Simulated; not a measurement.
# Al(111) + 1 ML O (hollow) / vacuum / Al(111): current against voltage

Does a monolayer on one electrode make the current depend on the sign of the bias? Case: Al(111) + 1 ML O (hollow) / vacuum / Al(111).

Main program and level: unnamed code; plane-wave DFT, PBE, PAW files; relaxation of a short slab with its outermost layers held, in the first sound run; inputs show where later runs differ.

## Step 1: The structure

The cell holds 9 atoms: 8 Al and 1 O. Its edges and angles: a = 2.862 Å, b = 2.862 Å, c = 34.415 Å, α = 90.0°, β = 90.0°, γ = 120.0°. It derives from Al. Vacuum lies along c.

## Step 2: Relaxing the junction's middle

The distances at the junction aren't known in advance. A short slab of four layers a side finds them cheaply; its lowest layers are held, and so are the top ones, which fixes the distance between the electrodes.

The input, input.yaml:

```yaml
crystal:
  lattice:
    - [2.862347037, 0.0, 0.0]
    - [-1.4311735185, 2.4788652485, 0.0]
    - [0.0, 0.0, 34.4152964683]
  atoms:
    - { symbol: Al, position: [0.0, 0.0, 0.1743410813] }
    - { symbol: Al, position: [0.3333333333, 0.6666666667, 0.2422497385] }
    - { symbol: Al, position: [0.6666666667, 0.3333333333, 0.3101583956] }
    - { symbol: Al, position: [0.0, 0.0, 0.3780670528] }
    - { symbol: O, position: [0.6666666667, 0.3333333333, 0.418535019] }
    - { symbol: Al, position: [0.0, 0.0, 0.5347624065] }
    - { symbol: Al, position: [0.3333333333, 0.6666666667, 0.6026710637] }
    - { symbol: Al, position: [0.6666666667, 0.3333333333, 0.6705797209] }
    - { symbol: Al, position: [0.0, 0.0, 0.738488378] }
kpoints:
  mp_grid: { grid: [10, 10, 1] }
hamiltonian:
  xc: pbe
scf:
  occupations: { method: fermi_dirac, width: 0.1 }
relax:
  f_tol: 0.03
  max_steps: 80
  constraints: [{ sites: [0, 1, 8, 7] }]
output:
  write_potential: true
  write_density: true
  volumetric_format: npy
```

Launch:

```sh
$ dft run input.yaml --threads 8 --pin off --max-ram 14336MiB --backend cpu --events-out ev --progress --plain --runs-dir out
```

Numbers of over 12 decimals in the logs are rounded to 6 here.

Output:

```text
Engine: dft, aarch64-unknown-linux-gnu
Pseudopotentials: kind: paw
Pseudopotential: Al, paw, valence charge 3, recommended cutoff 420 eV (normal), Al.paw
Pseudopotential: O, paw, valence charge 6, recommended cutoff 420 eV (normal), O.paw
Functional definition: PBE
  parameter kappa = 0.804
  parameter beta = 0.066725
  exchange = pbe_x(kappa = kappa, mu = beta*pi^2/3)
  correlation = pbe_c(beta = beta)
Crystal: 9 atoms, lattice volume = 244.189 Å³
Basis set: ecut = 420 eV, 4795 PW (Γ), exchange–correlation on 40×40×480 points (8 copies of the dense FFT grid, shifted against one another)
Bands: 24, of which v1, the nominal top of the filled ones, is band 15 counted from 1 (14 counted from 0)
Symmetry: 6 space group operations
Space group: P3m1 (ITA 156), of the structure as read, at distance tolerance 6.3e-5 Å
k-points: 14 of 100 (time reversal used)
Non-local potential: Al, projectors of the file, l = 0: 2, l = 1: 2, l = 2: 1
Non-local potential: O, projectors of the file, l = 0: 2, l = 1: 2, l = 2: 1
PAW form: soft (Blöchl's): semilocal exchange-correlation on the pseudo side does not see the compensation charge
PAW one-centre angular grid: Al, 110 points (default); XC on 64 Gauss nodes
PAW one-centre angular grid: O, 110 points (default); XC on 64 Gauss nodes
Initial density: superposition of atomic densities (neutral atoms: chi_scale 0, normalization atom), corrected by the library's trained network
Initial wavefunctions: pseudopotential atomic-orbital guess
Functional: x = pbe(κ = 0.804, μ = 0.219515), c = pbe(β = 0.066725)
SCF iter   1: F=—  HF=-4866.388710 eV  |F-HF|=—  |Δ(HF+E_count)|=         —  Δρ=1.60e-2  dr2=4.30e1  ethr=1.77e-3  ⟨swp⟩=10.6  Hψ=2411  notcnv=0  defer=3
preconditioner: auto → LDOS  [metal: Δε(μ)=0.079 eV  Ē_g=6.627 eV  σ=0.100 eV  W_gap=0.19  n_scr=20 (ndim 8)  ℏωp=12.6 eV  f_vac=0.308  D(μ)=4.10/eV (n_scr^D=18)  β→1.0]
SCF iter   2: F=—  HF=-4865.746752 eV  |F-HF|=—  |Δ(HF+E_count)|=   6.42e-1  Δρ=9.21e-3  dr2=3.08e0  ethr=1.77e-3  ⟨swp⟩=2.6  Hψ=618  notcnv=0  defer=13
SCF iter   3: F=—  HF=-4865.711147 eV  |F-HF|=—  |Δ(HF+E_count)|=   3.56e-2  Δρ=3.82e-3  dr2=5.45e-1  ethr=1.77e-3  ⟨swp⟩=1.8  Hψ=492  notcnv=0  defer=12
SCF iter   4: F=—  HF=-4865.708227 eV  |F-HF|=—  |Δ(HF+E_count)|=   2.92e-3  Δρ=6.84e-4  dr2=8.40e-3  ethr=1.77e-3  ⟨swp⟩=1.4  Hψ=343  notcnv=0  defer=12
SCF iter   5: F=—  HF=-4865.708354 eV  |F-HF|=—  |Δ(HF+E_count)|=   1.27e-4  Δρ=6.17e-4  dr2=8.02e-3  ethr=2.80e-5  ⟨swp⟩=1.6  Hψ=378  notcnv=0  defer=13
SCF iter   6: F=—  HF=-4865.708194 eV  |F-HF|=—  |Δ(HF+E_count)|=   1.60e-4  Δρ=9.35e-5  dr2=2.13e-4  ethr=2.67e-5  ⟨swp⟩=1.0  Hψ=323  notcnv=0  defer=13
SCF iter   7: F=-4865.708191 eV  HF=-4865.708194 eV  |F-HF|=2.36e-6  |Δ(HF+E_count)|=   9.20e-8  Δρ=1.92e-5  dr2=3.00e-6  ethr=7.50e-8  ⟨swp⟩=11.3  Hψ=3002  notcnv=0
SCF 1 converged in 7 iterations: F = -4865.708191 eV  dr2 = 3.00e-6
  greatest PAW one-centre occupation: 0.876 electrons in one spin orbital (limit 2), on the O atom at site 4 (counted from 0), in its partial waves of l = 0
relax step   1: F+E_penalty+E_count = -4865.70819139 eV  Δ(F+E_penalty+E_count) = +0.000e0 eV  max|allowed force component| = 5.642e0 eV/Å  Δτ_max = 0.0000 Å  (7 SCF iters, dr2 threshold 2.25e-5 eV, accepted)
Initial density: handed on by an earlier stage of this run
Initial wavefunctions: those handed on with the density
SCF iter   1: F=—  HF=-4867.577464 eV  |F-HF|=—  |Δ(HF+E_count)|=         —  Δρ=1.31e-2  dr2=9.31e-1  ethr=3.10e-3  ⟨swp⟩=4.9  Hψ=1322  notcnv=0  defer=8
preconditioner: auto → LDOS  [metal: Δε(μ)=0.075 eV  Ē_g=6.773 eV  σ=0.100 eV  W_gap=0.18  n_scr=20 (ndim 8)  ℏωp=12.6 eV  f_vac=0.303  D(μ)=3.89/eV (n_scr^D=18)  β→1.0]
SCF iter   2: F=—  HF=-4867.475352 eV  |F-HF|=—  |Δ(HF+E_count)|=   1.02e-1  Δρ=8.59e-3  dr2=1.25e-1  ethr=3.10e-3  ⟨swp⟩=2.3  Hψ=774  notcnv=0  defer=11
SCF iter   3: F=—  HF=-4867.446582 eV  |F-HF|=—  |Δ(HF+E_count)|=   2.88e-2  Δρ=1.37e-3  dr2=1.63e-2  ethr=4.16e-4  ⟨swp⟩=2.1  Hψ=645  notcnv=0  defer=13
SCF iter   4: F=—  HF=-4867.445103 eV  |F-HF|=—  |Δ(HF+E_count)|=   1.48e-3  Δρ=3.05e-4  dr2=1.08e-3  ethr=5.44e-5  ⟨swp⟩=2.0  Hψ=441  notcnv=0  defer=13
SCF iter   5: F=—  HF=-4867.445020 eV  |F-HF|=—  |Δ(HF+E_count)|=   8.28e-5  Δρ=5.93e-5  dr2=1.75e-4  ethr=3.59e-6  ⟨swp⟩=2.1  Hψ=470  notcnv=0  defer=13
SCF iter   6: F=-4867.445017 eV  HF=-4867.445020 eV  |F-HF|=3.19e-6  |Δ(HF+E_count)|=   2.40e-7  Δρ=1.61e-5  dr2=3.57e-6  ethr=3.33e-7  ⟨swp⟩=11.3  Hψ=2829  notcnv=0
SCF 2 converged in 6 iterations: F = -4867.445017 eV  dr2 = 3.57e-6
  greatest PAW one-centre occupation: 0.870 electrons in one spin orbital (limit 2), on the O atom at site 4 (counted from 0), in its partial waves of l = 0
relax step   2: F+E_penalty+E_count = -4867.44501664 eV  Δ(F+E_penalty+E_count) = -1.737e0 eV  max|allowed force component| = 3.762e0 eV/Å  Δτ_max = 0.1947 Å  (6 SCF iters, dr2 threshold 1.00e-4 eV, accepted)
SCF iter   1: F=—  HF=-4868.273235 eV  |F-HF|=—  |Δ(HF+E_count)|=         —  Δρ=1.15e-2  dr2=2.61e0  ethr=3.10e-3  ⟨swp⟩=4.8  Hψ=1377  notcnv=0  defer=3
preconditioner: auto → LDOS  [metal: Δε(μ)=0.144 eV  Ē_g=7.159 eV  σ=0.100 eV  W_gap=0.34  n_scr=20 (ndim 8)  ℏωp=12.6 eV  f_vac=0.305  D(μ)=3.90/eV (n_scr^D=18)  β→1.0]
SCF iter   2: F=—  HF=-4868.073719 eV  |F-HF|=—  |Δ(HF+E_count)|=   2.00e-1  Δρ=1.05e-2  dr2=2.12e-1  ethr=3.10e-3  ⟨swp⟩=3.4  Hψ=828  notcnv=0  defer=12
SCF iter   3: F=—  HF=-4868.016530 eV  |F-HF|=—  |Δ(HF+E_count)|=   5.72e-2  Δρ=1.84e-3  dr2=2.79e-2  ethr=7.06e-4  ⟨swp⟩=2.8  Hψ=777  notcnv=0  defer=12
SCF iter   4: F=—  HF=-4868.013727 eV  |F-HF|=—  |Δ(HF+E_count)|=   2.80e-3  Δρ=3.43e-4  dr2=1.96e-3  ethr=9.31e-5  ⟨swp⟩=2.0  Hψ=433  notcnv=0  defer=12
SCF iter   5: F=—  HF=-4868.013652 eV  |F-HF|=—  |Δ(HF+E_count)|=   7.49e-5  Δρ=1.04e-4  dr2=2.53e-4  ethr=6.54e-6  ⟨swp⟩=2.3  Hψ=479  notcnv=0  defer=12
SCF iter   6: F=-4868.013670 eV  HF=-4868.013674 eV  |F-HF|=3.93e-6  |Δ(HF+E_count)|=   2.15e-5  Δρ=2.32e-5  dr2=7.01e-6  ethr=3.33e-7  ⟨swp⟩=11.6  Hψ=3010  notcnv=0
SCF 3 converged in 6 iterations: F = -4868.013670 eV  dr2 = 7.01e-6
  greatest PAW one-centre occupation: 0.868 electrons in one spin orbital (limit 2), on the O atom at site 4 (counted from 0), in its partial waves of l = 0
relax step   3: F+E_penalty+E_count = -4868.01366972 eV  Δ(F+E_penalty+E_count) = -5.687e-1 eV  max|allowed force component| = 5.657e-1 eV/Å  Δτ_max = 0.1930 Å  (6 SCF iters, dr2 threshold 1.00e-4 eV, accepted)
[...]
relax step   4: F+E_penalty+E_count = -4868.04394602 eV  Δ(F+E_penalty+E_count) = -3.028e-2 eV  max|allowed force component| = 3.004e-1 eV/Å  Δτ_max = 0.1930 Å  (5 SCF iters, dr2 threshold 2.00e-5 eV, accepted)
[...]
relax step   5: F+E_penalty+E_count = -4868.05356884 eV  Δ(F+E_penalty+E_count) = -9.623e-3 eV  max|allowed force component| = 8.188e-2 eV/Å  Δτ_max = 0.0633 Å  (6 SCF iters, dr2 threshold 5.64e-6 eV, accepted)
SCF iter   1: F=—  HF=-4868.055983 eV  |F-HF|=—  |Δ(HF+E_count)|=         —  Δρ=1.45e-3  dr2=6.62e-3  ethr=1.67e-4  ⟨swp⟩=2.7  Hψ=956  notcnv=0  defer=12
preconditioner: auto → LDOS  [metal: Δε(μ)=0.053 eV  Ē_g=7.275 eV  σ=0.100 eV  W_gap=0.13  n_scr=20 (ndim 8)  ℏωp=12.6 eV  f_vac=0.319  D(μ)=3.72/eV (n_scr^D=18)  β→1.0]
SCF iter   2: F=—  HF=-4868.054949 eV  |F-HF|=—  |Δ(HF+E_count)|=   1.03e-3  Δρ=6.72e-4  dr2=3.01e-3  ethr=2.21e-5  ⟨swp⟩=2.0  Hψ=669  notcnv=0  defer=12
SCF iter   3: F=—  HF=-4868.054424 eV  |F-HF|=—  |Δ(HF+E_count)|=   5.25e-4  Δρ=1.38e-4  dr2=1.91e-4  ethr=1.00e-5  ⟨swp⟩=2.0  Hψ=408  notcnv=0  defer=12
SCF iter   4: F=—  HF=-4868.054419 eV  |F-HF|=—  |Δ(HF+E_count)|=   5.41e-6  Δρ=7.16e-5  dr2=2.02e-5  ethr=6.38e-7  ⟨swp⟩=2.1  Hψ=502  notcnv=0  defer=12
SCF iter   5: F=—  HF=-4868.054401 eV  |F-HF|=—  |Δ(HF+E_count)|=   1.80e-5  Δρ=2.31e-5  dr2=2.16e-6  ethr=6.73e-8  ⟨swp⟩=2.2  Hψ=533  notcnv=0  defer=12
SCF iter   6: F=—  HF=-4868.054401 eV  |F-HF|=—  |Δ(HF+E_count)|=   5.42e-8  Δρ=2.76e-6  dr2=1.42e-7  ethr=7.20e-9  ⟨swp⟩=2.2  Hψ=447  notcnv=0  defer=12
SCF iter   7: F=-4868.054401 eV  HF=-4868.054401 eV  |F-HF|=1.95e-9  |Δ(HF+E_count)|=   1.27e-8  Δρ=5.56e-7  dr2=2.68e-9  ethr=3.33e-10  ⟨swp⟩=9.9  Hψ=2242  notcnv=0
SCF 6 converged in 7 iterations: F = -4868.054401 eV  dr2 = 2.68e-9
relax step   6: F+E_penalty+E_count = -4868.05440092 eV  Δ(F+E_penalty+E_count) = -8.321e-4 eV  max|allowed force component| = 6.180e-3 eV/Å  Δτ_max = 0.0312 Å  (7 SCF iters, accepted)
NSCF: frozen V_eff on 14 k-points
the band table was solved once a step of the walk had ended and its energy, with any forces and stress, was formed, with the checks that follow a solve (2505 applications of the Hamiltonian). They found nothing against the state; the energy, forces and stress were not computed again (output.eigenvalues in the input reference)
WARN: The output density's exchange-correlation potential varies sharply where the density is thin. Do not read a vacuum level from v_tot or v_xc, or from such a field of the output density. On a cell that repeats whose density bears no net charge and no dipole along the vacuum's axis use v_es (v_loc + v_h of the components); under efield.dipole_correction with no amplitude use v_es + v_field, which holds any externa [...]
SCF converged after 7 iterations
Free energy (F): -4868.054401 eV
Harris-Foulkes:  -4868.054401 eV  (|F-HF|=1.95e-9)
Internal energy: -4867.935259 eV  (E = F + TS)
E sigma→0 (E₀):  -4867.994830 eV
Entropy (-TS):   -0.119142 eV (-13.238 meV/atom)
Fermi energy:    2.884184 eV
--- Per-component energies (eV) ---
  E_band       = -85.820231
  E_kinetic    = 356.527345
  E_local      = -10953.115137  (includes V_loc(G=0)·N_el)
  E_nonlocal   = 130.824246
  E_hartree    = 5384.086900
  E_xc         = -389.484124
  E_vxc        = -322.818842  (∫ρ·V_xc dr)
  E_paw        = -3897.080218  (= ΣΔE_a)
  E_vpaw       = -65.414440  (= ΣTr[D̂ρ^β])
  E_aug_tail   = 0.002472  (compensation charges beyond the density's cutoff)
  E_ewald      = 4500.303257
  E_smearing   = -0.119142  (= −TS)
  E_closure    = 0.000000  (closes the sum)
  Σ components = -4868.054401   (vs F -4868.054401, Δ=0.00e0)
--- Forces (eV/Å), atoms counted from 1 ---
  atom   1  Al     0.00000000     0.00000000    -0.04563383
  atom   2  Al     0.00000000     0.00000000     0.05022562
  atom   3  Al     0.00000000     0.00000000     0.00069908
  atom   4  Al     0.00000000    -0.00000000     0.00618047
  atom   5  O      0.00000000     0.00000000    -0.00570669
  atom   6  Al     0.00000000     0.00000000    -0.00018370
  atom   7  Al     0.00000000     0.00000000     0.00042548
  atom   8  Al    -0.00000000    -0.00000000    -0.11874008
  atom   9  Al    -0.00000000    -0.00000000     0.11271317
  max |Σ_I F_I| component: 2.05e-5 eV/Å
--- Band table (eV; the first three rows and the last of 14) ---
  k-point 0: bands = [... 11 lower, -0.7380, -0.5780, 2.1442, 2.3351, 4.7978, 5.1442, 6.5233, 6.6193, ... 5 higher]
  k-point 1: bands = [... 11 lower, -0.5147, -0.3574, 2.3929, 2.5649, 5.0544, 5.4011, 6.7759, 6.8682, ... 5 higher]
  k-point 2: bands = [... 11 lower, 0.0751, 0.3065, 3.0693, 3.1983, 5.6733, 6.0061, 6.9209, 6.9887, ... 5 higher]
  k-point 13: bands = [... 11 lower, 0.8183, 0.8495, 1.5768, 1.6458, 1.7693, 2.2111, 2.8113, 2.8270, ... 5 higher]
--- Relaxed structure (6 steps of the walk, 6 accepted, 0 SCFs on fresh bases) ---
  F+E_penalty+E_count = -4868.05440092 eV   max|allowed force component| = 6.180e-3 eV/Å
  atoms:
    - { symbol: Al, position: [-2.878355989807818e-17, -1.6447748512725936e-17, 0.1743410813] }
    - { symbol: Al, position: [0.333333, 0.666667, 0.242250] }
    - { symbol: Al, position: [0.666667, 0.333333, 0.309520] }
    - { symbol: Al, position: [-2.878355989807818e-17, -1.644774851272592e-17, 0.378856] }
    - { symbol: O, position: [0.666667, 0.333333, 0.400583] }
    - { symbol: Al, position: [-2.878355989807819e-17, -1.644774851272594e-17, 0.532623] }
    - { symbol: Al, position: [0.333333, 0.666667, 0.601913] }
    - { symbol: Al, position: [0.666667, 0.333333, 0.670580] }
    - { symbol: Al, position: [-2.878355989807818e-17, -1.6447748512725936e-17, 0.738488] }
```

Wall time 5.5 s (8 threads of Arm Neoverse V2, shared host); peak memory 0.62 GiB.

The steps of the relaxation:

```csv
step,energy less that of the first step (eV),largest force component (eV/Å)
1,0.0000,5.6418
2,-1.7368,3.7624
3,-2.3055,0.5657
4,-2.3358,0.3004
5,-2.3454,0.0819
6,-2.3462,0.0062
```

The run keeps the 6 symmetry operations that it works with, so distortions that break them were not tested.

The atoms that moved most (Å):

```csv
atom,dx,dy,dz,length
O5,0.000,0.000,-0.618,0.618
Al6,0.000,0.000,-0.074,0.074
Al4,0.000,0.000,0.027,0.027
Al7,0.000,0.000,-0.026,0.026
Al3,0.000,0.000,-0.022,0.022
```

Final coordinates:

```cif
data_structure
_symmetry_space_group_name_H-M 'P 1'
_symmetry_Int_Tables_number 1
_cell_length_a 2.8623
_cell_length_b 2.8623
_cell_length_c 34.4153
_cell_angle_alpha 90.000
_cell_angle_beta 90.000
_cell_angle_gamma 120.000
_cell_volume 244.19
loop_
_atom_site_label
_atom_site_type_symbol
_atom_site_fract_x
_atom_site_fract_y
_atom_site_fract_z
_atom_site_occupancy
Al1 Al 0.00000 0.00000 0.17434 1
Al2 Al 0.33333 0.66667 0.24225 1
Al3 Al 0.66667 0.33333 0.30952 1
Al4 Al 0.00000 0.00000 0.37886 1
O5 O 0.66667 0.33333 0.40058 1
Al6 Al 0.00000 0.00000 0.53262 1
Al7 Al 0.33333 0.66667 0.60191 1
Al8 Al 0.66667 0.33333 0.67058 1
Al9 Al 0.00000 0.00000 0.73849 1
```

Numbers from this step:

```yaml
free_energy: -4868.0544 eV
energy_at_zero_smearing: -4867.9948 eV
fermi_energy: 2.884 eV
```

The largest force component on a free atom ends at 0.0062 eV/Å, under the tolerance of 0.03, after 6 steps.

(Continued in part 2 of 2.)

[Logs are printed without paths, hosts, clocks, repeated set-up lines and the standing remarks that a program may print on its own settings, such as how far it seeks lower states.]

[Hosts, paths, dates, database ids (printed as entryN), source tags and the programs' standing remarks are cut or masked in the printed files.]
